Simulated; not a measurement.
Computed results, one entry a study.

Simulated STM of Pd(100)-c(2x2)-Au surface alloy. The cell holds 8 atoms: 7 Pd and 1 Au. Its edges and angles: a = 3.890 Å, b = 3.890 Å, c = 23.135 Å, α = 90.0°, β = 90.0°, γ = 90.0°. Vacuum lies along c. The calculation used plane-wave DFT, PBE, built-in PAW; Tersoff-Hamann images (and 2 further levels or steps), with cutoff 420 eV, 16×16×1 k-mesh, Fermi-Dirac occupations, smearing width 0.05 eV, surface Pd(100)-c(2x2)-Au surface alloy, biases (-0.3, -1, -2, 0.3, 1, 2) V, heights (3, 5) Å in one of its runs. The work function is 5.30 eV, the filled states, sample bias -0.3 V, setpoint the mean density at 3 Å are corrugation 0.18 Å, highest over Pd and the filled states, sample bias -0.3 V, setpoint the mean density at 5 Å are corrugation 0.021 Å, highest over Pd. The filled states, sample bias -1 V, setpoint the mean density at 3 Å are corrugation 0.18 Å, highest over Au, the filled states, sample bias -1 V, setpoint the mean density at 5 Å are corrugation 0.034 Å, highest over Au and the filled states, sample bias -2 V, setpoint the mean density at 3 Å are corrugation 0.21 Å, highest over Au. The filled states, sample bias -2 V, setpoint the mean density at 5 Å are corrugation 0.065 Å, highest over Au and the empty states, sample bias +0.3 V, setpoint the mean density at 3 Å are corrugation 0.11 Å, highest over Pd. The empty states, sample bias +0.3 V, setpoint the mean density at 5 Å are corrugation 0.021 Å, highest over Pd and the empty states, sample bias +1 V, setpoint the mean density at 3 Å are corrugation 0.14 Å, highest over Au. The empty states, sample bias +1 V, setpoint the mean density at 5 Å are corrugation 0.022 Å, highest over Au and the empty states, sample bias +2 V, setpoint the mean density at 3 Å are corrugation 0.13 Å, highest over Au. The empty states, sample bias +2 V, setpoint the mean density at 5 Å are corrugation 0.011 Å, highest over Au. It took 4 runs, 13 min in all on 4 threads of Arm Neoverse V2, shared host (the runs of this entry). The bright spots lie over Pd or, by bias and height, over Au in the filled states and over Pd or, by bias and height, over Au in the empty states, with corrugations from 0.011 to 0.21 Å. Between 3 and 5 Å the density falls as exp(−2κz) with κ from 1.07 to 1.34 Å⁻¹, so the current drops by a factor of 8.4 to 15 per ångström. The program's warnings: published levels not confirmed and xc potential rough in thin density. The in-plane cell was held at the value typed in, not relaxed.

```
Pd Au
1.0
     3.89000    0.00000    0.00000
     0.00000    3.89000    0.00000
     0.00000    0.00000   23.13500
Pd Au
7 1
Direct
  0.00000 0.50000 0.36741
  0.50000 0.00000 0.36741
  0.00000 0.00000 0.45148
  0.50000 0.50000 0.45148
  0.00000 0.50000 0.53848
  0.50000 0.00000 0.53848
  0.00000 0.00000 0.62547
  0.50000 0.50000 0.62997
```

[Logs are printed without paths, hosts, clocks, repeated set-up lines and the standing remarks that a program may print on its own settings, such as how far it seeks lower states.]

[Hosts, paths, dates, database ids (printed as entryN), source tags and the programs' standing remarks are cut or masked in the printed files.]
